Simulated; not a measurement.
# Cr(100) / 5 layers MgO / Cr(100): current against voltage, part 2 of 2

How does Cr(100) / 5 layers MgO / Cr(100) conduct as the bias rises, and where does the voltage fall?

unnamed code; plane-wave DFT, PBE+D3(BJ), PAW files; relaxation of a short slab with its lowest layers held; PAW set soft_1 (the session's first sound run).

So far. Step 2 (Relaxation of a short slab): One spacing between layers goes from 1.44 Å at the start to 1.13 Å. The largest force component on a free atom ends at 0.029 eV/Å, under the tolerance of 0.03, after 7 steps.

### 3. The bias sweep

Bulk layers are now laid under and over the relaxed middle, so that the leads repeat exactly. The density is solved on a 7×7 mesh with one point along the slab's normal, since vacuum closes the cell; the transmission takes a finer 18×18 mesh, because tunnelling weighs small parts of the zone. The current is taken at 300 K, and the energy step of 0.036 eV resolves that Fermi function; the density is filled with the wider smearing of 0.1 eV, which the coarser mesh needs. The outer part of each lead acts as a reservoir.

This step: plane-wave DFT, PBE, PAW files; density and current solved under bias between two reservoirs (Landauer), middle relaxed in a short slab, bulk layers laid on; PAW set soft_1.

System of this step: Cr(100) / 5 layers MgO / Cr(100). The cell holds 41 atoms: 31 Cr, 5 O and 5 Mg. Its edges and angles: a = 2.884 Å, b = 2.884 Å, c = 67.996 Å, α = 90.0°, β = 90.0°, γ = 90.0°. It derives from MgO and Cr. Regions: left lead, 16 atoms (16 Cr); barrier, 10 atoms (5 O and 5 Mg); right lead, 15 atoms (15 Cr). Vacuum lies along c.

Contents of input.yaml:

```yaml
crystal:
  lattice:
    - [2.8839, 0.0, 0.0]
    - [0.0, 2.8839, 0.0]
    - [0.0, 0.0, 67.9961217891]
  atoms:
    - { symbol: Cr, position: [0.5, 0.5, 0.1029470478] }
    - { symbol: Cr, position: [0.0, 0.0, 0.1241534043] }
    - { symbol: Cr, position: [0.5, 0.5, 0.1453597608] }
    - { symbol: Cr, position: [0.0, 0.0, 0.1665661173] }
    - { symbol: Cr, position: [0.5, 0.5, 0.1877724738] }
    - { symbol: Cr, position: [0.0, 0.0, 0.2089788304] }
    - { symbol: Cr, position: [0.5, 0.5, 0.2301851869] }
    - { symbol: Cr, position: [0.0, 0.0, 0.2513915434] }
    - { symbol: Cr, position: [0.5, 0.5, 0.2725978999] }
    - { symbol: Cr, position: [0.0, 0.0, 0.2938042564] }
    - { symbol: Cr, position: [0.5, 0.5, 0.3150106129] }
    - { symbol: Cr, position: [0.0, 0.0, 0.3362169694] }
    - { symbol: Cr, position: [0.5, 0.5, 0.3574233259] }
    - { symbol: Cr, position: [0.0, 0.0, 0.3786296824] }
    - { symbol: Cr, position: [0.5, 0.5, 0.4003100925] }
    - { symbol: Cr, position: [0.0, 0.0, 0.4180960057] }
    - { symbol: O, position: [0.0, 0.0, 0.4486464478] }
    - { symbol: Mg, position: [0.5, 0.5, 0.4476013373] }
    - { symbol: O, position: [0.5, 0.5, 0.4797595523] }
    - { symbol: Mg, position: [0.0, 0.0, 0.4799268924] }
    - { symbol: O, position: [0.0, 0.0, 0.5113811692] }
    - { symbol: Mg, position: [0.5, 0.5, 0.511408056] }
    - { symbol: O, position: [0.5, 0.5, 0.542981077] }
    - { symbol: Mg, position: [0.0, 0.0, 0.5428767548] }
    - { symbol: O, position: [0.0, 0.0, 0.5740753935] }
    - { symbol: Mg, position: [0.5, 0.5, 0.5751629189] }
    - { symbol: Cr, position: [0.0, 0.0, 0.6047111278] }
    - { symbol: Cr, position: [0.5, 0.5, 0.6213703176] }
    - { symbol: Cr, position: [0.0, 0.0, 0.6425766741] }
    - { symbol: Cr, position: [0.5, 0.5, 0.6637830306] }
    - { symbol: Cr, position: [0.0, 0.0, 0.6849893871] }
    - { symbol: Cr, position: [0.5, 0.5, 0.7061957436] }
    - { symbol: Cr, position: [0.0, 0.0, 0.7274021001] }
    - { symbol: Cr, position: [0.5, 0.5, 0.7486084566] }
    - { symbol: Cr, position: [0.0, 0.0, 0.7698148131] }
    - { symbol: Cr, position: [0.5, 0.5, 0.7910211696] }
    - { symbol: Cr, position: [0.0, 0.0, 0.8122275262] }
    - { symbol: Cr, position: [0.5, 0.5, 0.8334338827] }
    - { symbol: Cr, position: [0.0, 0.0, 0.8546402392] }
    - { symbol: Cr, position: [0.5, 0.5, 0.8758465957] }
    - { symbol: Cr, position: [0.0, 0.0, 0.8970529522] }
kpoints:
  mp_grid: { grid: [7, 7, 1] }
hamiltonian:
  xc: pbe
  pseudopotentials: { kind: paw, paw: { folder: soft_1 } }
scf:
  occupations: { method: fermi_dirac, width: 0.1 }
  max_iter: 80
output:
  current_voltage:
    leads: [[5, 7], [34, 36]]
    bias: [0.25, 0.5, 1.0]
    kmesh: [18, 18]
    de: 0.036
    electrode_ends: [15, 26]
  write_potential: true
  write_density: true
  volumetric_format: npy
  elf: true
```

Run with:

```sh
> dft run input.yaml --threads 4 --pin off --max-ram 15360MiB --backend cpu --events-out ev --progress --plain --runs-dir out
```

Numbers of over 12 decimals in the logs are rounded to 6 here.

Log:

```text
[...]
Crystal: 41 atoms, lattice volume = 565.516 Å³
Basis set: ecut = 420 eV, 10991 PW (Γ)
Bands: 309, of which v1, the nominal top of the filled ones, is band 257 counted from 1 (256 counted from 0)
Symmetry: 8 space group operations
[...]
k-points: 10 of 49
[...]
SCF iter   1: F=—  HF=-117238.064145 eV  |F-HF|=—  |Δ(HF+E_count)|=         —  Δρ=2.20e-1  dr2=1.43e3  ethr=3.10e-3  ⟨swp⟩=6.9  Hψ=13058  notcnv=0
[...]
SCF iter  18: F=-117173.478364 eV  HF=-117173.478365 eV  |F-HF|=2.64e-8  |Δ(HF+E_count)|=   1.12e-8  Δρ=1.55e-6  dr2=3.65e-8  ethr=1.95e-11  ⟨swp⟩=11.0  Hψ=9197  notcnv=0
SCF 1 converged in 18 iterations: F = -117173.478364 eV  dr2 = 3.65e-8
[...]
bias +0 V, iteration  1: dr2 2.11e-2 eV, mean Fermi level 13.4095 eV
bias +0 V, iteration  2: dr2 7.50e-3 eV, mean Fermi level 13.4142 eV
bias +0 V, iteration  3: dr2 1.78e-3 eV, mean Fermi level 13.4114 eV
bias +0 V, iteration  4: dr2 3.64e-4 eV, mean Fermi level 13.4113 eV
bias +0 V, iteration  5: dr2 5.29e-5 eV, mean Fermi level 13.4116 eV
bias +0 V, iteration  6: dr2 3.24e-6 eV, mean Fermi level 13.4117 eV
bias +0 V, iteration  7: dr2 7.52e-7 eV, mean Fermi level 13.4118 eV
bias +0 V, iteration  8: dr2 9.24e-8 eV, mean Fermi level 13.4118 eV
bias +0.25 V, iteration  1: dr2 3.82e2 eV, mean Fermi level 13.4092 eV
bias +0.25 V, iteration  2: dr2 1.07e2 eV, mean Fermi level 13.4106 eV
bias +0.25 V, iteration  3: dr2 4.80e0 eV, mean Fermi level 13.4055 eV
bias +0.25 V, iteration  4: dr2 8.58e-2 eV, mean Fermi level 13.4088 eV
bias +0.25 V, iteration  5: dr2 5.44e-3 eV, mean Fermi level 13.4085 eV
bias +0.25 V, iteration  6: dr2 9.34e-4 eV, mean Fermi level 13.4086 eV
bias +0.25 V, iteration  7: dr2 2.31e-4 eV, mean Fermi level 13.4088 eV
bias +0.25 V, iteration  8: dr2 5.90e-5 eV, mean Fermi level 13.4088 eV
bias +0.25 V, iteration  9: dr2 1.19e-5 eV, mean Fermi level 13.4088 eV
bias +0.25 V, iteration 10: dr2 1.91e-6 eV, mean Fermi level 13.4089 eV
bias +0.25 V, iteration 11: dr2 1.81e-7 eV, mean Fermi level 13.4089 eV
bias +0.25 V, iteration 12: dr2 1.84e-8 eV, mean Fermi level 13.4089 eV
bias +0.5 V, iteration  1: dr2 8.86e-6 eV, mean Fermi level 13.4060 eV
bias +0.5 V, iteration  2: dr2 1.51e-6 eV, mean Fermi level 13.4060 eV
bias +0.5 V, iteration  3: dr2 7.98e-7 eV, mean Fermi level 13.4060 eV
bias +0.5 V, iteration  4: dr2 8.00e-7 eV, mean Fermi level 13.4060 eV
bias +0.5 V, iteration  5: dr2 3.56e-7 eV, mean Fermi level 13.4060 eV
bias +0.5 V, iteration  6: dr2 5.53e-8 eV, mean Fermi level 13.4060 eV
bias +1 V, iteration  1: dr2 7.50e-5 eV, mean Fermi level 13.4004 eV
bias +1 V, iteration  2: dr2 2.62e-5 eV, mean Fermi level 13.4003 eV
bias +1 V, iteration  3: dr2 5.04e-6 eV, mean Fermi level 13.4003 eV
bias +1 V, iteration  4: dr2 4.33e-6 eV, mean Fermi level 13.4003 eV
bias +1 V, iteration  5: dr2 1.80e-6 eV, mean Fermi level 13.4003 eV
bias +1 V, iteration  6: dr2 6.23e-7 eV, mean Fermi level 13.4003 eV
bias +1 V, iteration  7: dr2 7.41e-8 eV, mean Fermi level 13.4003 eV
transmission: 244 of 2420 steps passed
transmission: 484 of 2420 steps passed
[...]
transmission: 2420 of 2420 steps passed
[...]
SCF converged after 18 iterations
Free energy (F): -117173.478364 eV
[...]
Internal energy: -117172.393058 eV  (E = F + TS)
E sigma→0 (E₀):  -117172.935711 eV
Entropy (-TS):   -1.085307 eV (-26.471 meV/atom)
Fermi energy:    13.410481 eV
[...]
--- Band table (eV; the first three rows and the last of 10) ---
  k-point 0: bands = [... 253 lower, 13.0944, 13.1289, 13.1940, 13.1940, 13.1968, 13.2325, 13.2328, 13.3028, ... 48 higher]
  k-point 1: bands = [... 253 lower, 13.3104, 13.3254, 13.4145, 13.4186, 13.4191, 13.4960, 13.5105, 13.5204, ... 48 higher]
  k-point 2: bands = [... 253 lower, 13.1943, 13.2549, 13.3221, 13.4454, 13.5329, 13.5494, 13.5785, 13.6552, ... 48 higher]
  k-point 9: bands = [... 253 lower, 14.0031, 14.0748, 14.1115, 14.2300, 14.3210, 14.3212, 14.3224, 14.3225, ... 48 higher]
--- Current–voltage curve ---
  leads      : [5, 7] from 7.00 to 25.75 and [34, 36] from 42.25 to 61.00 Å, reservoirs outside 18.93 and 49.07
  electrodes : end at 28.43 and 41.12 Å
  density    : 534 bands, filled at a thermal energy of 1.000e-1 eV; current at 300 K
  bias (V)   current (A)   every other point   every other energy   edges, levels   drop (V)   electrons moved   misfit (meV)   iterations
        +0      0.0000e0            0.0000e0             0.0000e0        0.0000e0     +0.000            0.00e0           69.8   8
     +0.25    2.9849e-11          2.8703e-11           2.9895e-11      2.8612e-10     +0.249           1.54e-3           69.2   12
      +0.5    7.2285e-11          5.4692e-11           7.2030e-11       6.3918e-9     +0.498           3.09e-3           68.7   6
        +1    1.5433e-10          1.2025e-10           1.5851e-10       1.7614e-9     +0.997           6.17e-3           67.7   7
  At 0 V the conductance is 9.7372e-11 S, 1.1708e9 S/m².
```

Elapsed: 36 min, on 4 threads of Arm Neoverse V1, shared host; peak memory 7.1 GiB.

Numbers from this step:

```
free energy                               : -117173.4784 eV
energy at zero smearing                   : -117172.9357 eV
Fermi energy                              : 13.41 eV
conductance at 0 V                        : 1.17e9 S/m²
conductance at 0 V per cell               : 1.26e-6 G₀
current at 0.25 V                         : 2.98e-11 A
voltage drop at 0.25 V                    : 0.2491 V
current at 0.5 V                          : 7.23e-11 A
voltage drop at 0.5 V                     : 0.4982 V
current at 1 V                            : 1.54e-10 A
voltage drop at 1 V                       : 0.9966 V
cell area                                 : 8.317 Å²
I/V at the lowest positive bias, per cell : 1.54e-6 G₀
```

Cell area 8.317 Å². Table of current through one cell, I by bias:

```
bias (V)  current through one cell, I (pA)
   0.000                                 0
   0.250                              29.8
   0.500                              72.3
   1.000                               154
```

Curves for up to five of the biases; the window between the two Fermi levels is ±V/2. Transmission per spin, zone mean against energy, zero at the mean Fermi level; read off at these points:

```
energy (eV)     0 V  0.25 V   0.5 V     1 V
     -0.792       -       -       -  5.5e-6
     -0.684       -       -       -  3.8e-6
     -0.576       -       -       -  2.6e-6
     -0.468       -       -  3.6e-6  2.1e-6
     -0.324       -  4.4e-6  2.5e-6  1.8e-6
     -0.216  1.6e-4  2.5e-6  2.2e-6  1.8e-6
     -0.108  1.6e-6  1.7e-6  2.1e-6  1.6e-6
      0.000  1.2e-6  1.1e-6  2.0e-6  1.4e-6
      0.108  1.1e-6  9.9e-7  1.7e-6  1.5e-6
      0.216  1.1e-6  1.0e-6  8.4e-7  2.0e-6
      0.324       -  9.7e-7  7.5e-7  9.3e-6
      0.468       -       -  1.1e-6  6.2e-7
      0.576       -       -       -  2.8e-6
      0.684       -       -       -  7.1e-6
      0.792       -       -       -  2.0e-5
```

The open channels of the leads at 0 V, zone mean by energy, zero at the Fermi level:

```csv
energy (eV),channels left,channels right
-0.288,1.19,1.22
-0.252,1.22,1.22
-0.216,1.19,1.22
-0.180,1.23,1.19
-0.144,1.23,1.23
-0.108,1.31,1.30
-0.072,1.43,1.40
-0.036,1.34,1.41
0.000,1.29,1.31
0.036,1.34,1.29
0.072,1.33,1.36
0.108,1.33,1.38
0.144,1.34,1.34
0.180,1.28,1.35
0.216,1.55,1.55
0.252,1.60,1.60
0.288,1.69,1.62
```

Hartree potential energy less that at 0 V, planar mean against z:

```
z (Å)  0.25 V (eV)  0.5 V (eV)  1 V (eV)
  2.5       0.0604       0.121     0.242
  5.0        0.117       0.235     0.470
  7.5        0.122       0.244     0.488
 10.0        0.122       0.244     0.489
 12.5        0.122       0.244     0.489
 15.0        0.122       0.244     0.488
 17.5        0.122       0.244     0.487
 20.0        0.122       0.244     0.489
 22.5        0.122       0.244     0.489
 25.0        0.122       0.244     0.488
 27.5        0.122       0.245     0.489
 30.0        0.105       0.209     0.419
 32.5       0.0506       0.101     0.202
 35.0     -0.00671     -0.0136   -0.0276
 37.5      -0.0650      -0.130    -0.260
 40.0       -0.118      -0.236    -0.473
 42.5       -0.128      -0.256    -0.511
 45.0       -0.128      -0.255    -0.511
 47.5       -0.127      -0.255    -0.510
 50.0       -0.127      -0.253    -0.507
 52.5       -0.127      -0.255    -0.509
 55.0       -0.128      -0.256    -0.511
 57.5       -0.128      -0.256    -0.512
 60.0       -0.128      -0.256    -0.512
 62.5       -0.129      -0.258    -0.515
 65.0      -0.0794      -0.159    -0.317
 67.5      -0.0159     -0.0320   -0.0633
```

ELF in the ca plane at fractional y = 0.000, with atoms of Cr and O and Mg within 0.2 Å of it. It is the smooth field of the valence electrons, not physical close to the nuclei.

Ten even steps from '0' (0.04) to '9' (0.90), each cell a mean:
```
22220786786022211886781378623237862241378622
01100588874001101688861134324323431353233323
00000145531000000245421111245421113454311134
00000001100000000001001334454443345444543454
00000023320000000123211222344432234444422344
00000368862000000478741122235421212454211124
12210688885023201788871266423325652242256522
21121784586021221874681389722238972131389721
```
Columns run along c (16.0 Å, from fractional 0.47 to 0.71 of the cell), rows up along a (2.9 Å). Atoms in or near the plane, at fractional coordinates: Mg at (0.48, 0.00), O at (0.51, 0.00), Mg at (0.54, 0.00), O at (0.57, 0.00), Cr at (0.60, 0.00), Cr at (0.64, 0.00), Cr at (0.68, 0.00).

Electrostatic potential energy in the ca plane at fractional y = 0.000, with atoms of Cr and O and Mg within 0.2 Å of it. With pseudopotentials it is smooth inside the atoms' cores, unlike the true potential.

Ten even steps from '0' (-49 eV) to '9' (14 eV), each cell a mean:
```
30038953369820059843488545469854546999545469
75579997799974589987799755589975458999754589
98899999999998899999999988899998889999988899
99999999999999999999999999999999999999999999
99999999999999999999999999999999999999999999
87789999999987789998999876799987679999876799
51158974589841269964589644479964447999644479
20028952269710038842378556469855645998556469
```
Columns run along c (16.0 Å, from fractional 0.47 to 0.71 of the cell; values clipped at the 3rd and 97th percentile), rows up along a (2.9 Å). Atoms in or near the plane, at fractional coordinates: Mg at (0.48, 0.00), O at (0.51, 0.00), Mg at (0.54, 0.00), O at (0.57, 0.00), Cr at (0.60, 0.00), Cr at (0.64, 0.00), Cr at (0.68, 0.00).

Valence density in the ca plane at fractional y = 0.000, with atoms of Cr and O and Mg within 0.2 Å of it. It is the smooth field of the valence electrons, not physical close to the nuclei.

Ten steps, logarithmic in the rise over the least value, from '0' (0 e/Å³) to '9' (25 e/Å³), each cell a mean:
```
78741114787311268852356531279621366521388611
45421112454211235531134320024200234310034101
12111111121111112110011100000000011100000000
11111111111111111100000000000000000000000000
11111111111111111100001000000000001000000000
23311111332111123310123210011000123210011000
67631113676311257741245521157511355420267401
89841114898411379862367631389821467531499712
```
Columns run along c (16.0 Å, from fractional 0.33 to 0.57 of the cell), rows up along a (2.9 Å). Atoms in or near the plane, at fractional coordinates: Cr at (0.34, 0.00), Cr at (0.38, 0.00), Cr at (0.42, 0.00), O at (0.45, 0.00), Mg at (0.48, 0.00), O at (0.51, 0.00), Mg at (0.54, 0.00).

The biased cycles converged, and the potential of a lead differs from one period to the next by at most 70 meV, more than the few hundredths of an eV wanted.

By hand: at 1 V the transmission averages 2.0e-6 per spin between −V/2 and V/2, so I ≈ G0 T V = 7.748×10⁻⁵ S × 2.0e-6 × 1 V = 1.6e-10 A, against 1.5e-10 A from the program's sum.

### 4. Slope of the curve

This step: plane-wave DFT, PBE, PAW files; density and current solved under bias between two reservoirs (Landauer), differences of the sweep; PAW set soft_1.

dI/dV by differences against bias:

```
bias (V)  dI/dV by differences (G0 a cell)
   0.125                            1.5e-6
   0.375                            2.2e-6
   0.750                            2.1e-6
```

### 5. Summary of results

```json
{"conductance at 0 V": "1.2e9 S/m²", "current density at 0.25 V": "3.59e8 A/m²", "current density at 0.5 V": "8.69e8 A/m²", "current density at 1 V": "1.86e9 A/m²", "voltage drop at 1 V": "0.997 V"}
```

The junction passes 1.9e9 A/m² at 1 V and has a conductance of 1.2e9 S/m² at 0 V. With 1.3e-6 G0 per surface cell the junction is in the tunnelling regime. 99.7 % of the bias falls between the cuts in the two leads at 1 V, the rest at the reservoirs. I/V changes by a factor of 1.3 from 0.25 to 1 V: the curve is superlinear. Inside the window of the last bias the transmission varies by a factor of 19, so the current hangs on where the levels lie against the Fermi energies. The leads' potential fails to repeat by up to 70 meV, more than the few hundredths of an eV wanted. The program's estimate of what unresolved edges and levels may hide is 88 times the current at worst; it passes a fifth at 0.25, 0.5 and 1 V, so those currents, and ratios taken from them, are uncertain by as much. On every other k-point the current differs by up to 24 % (at 0.5 V), so the mesh isn't converged. A semilocal functional makes the barrier's gap too small, which is expected to leave the current too high. The runs have no spin polarisation, although Cr can order magnetically, which would change the channels. The MgO is strained by -3.2 % in plane.

[Logs are printed without paths, hosts, clocks, repeated set-up lines and the standing remarks that a program may print on its own settings, such as how far it seeks lower states.]

[Hosts, paths, dates, database ids (printed as entryN), source tags and the programs' standing remarks are cut or masked in the printed files.]
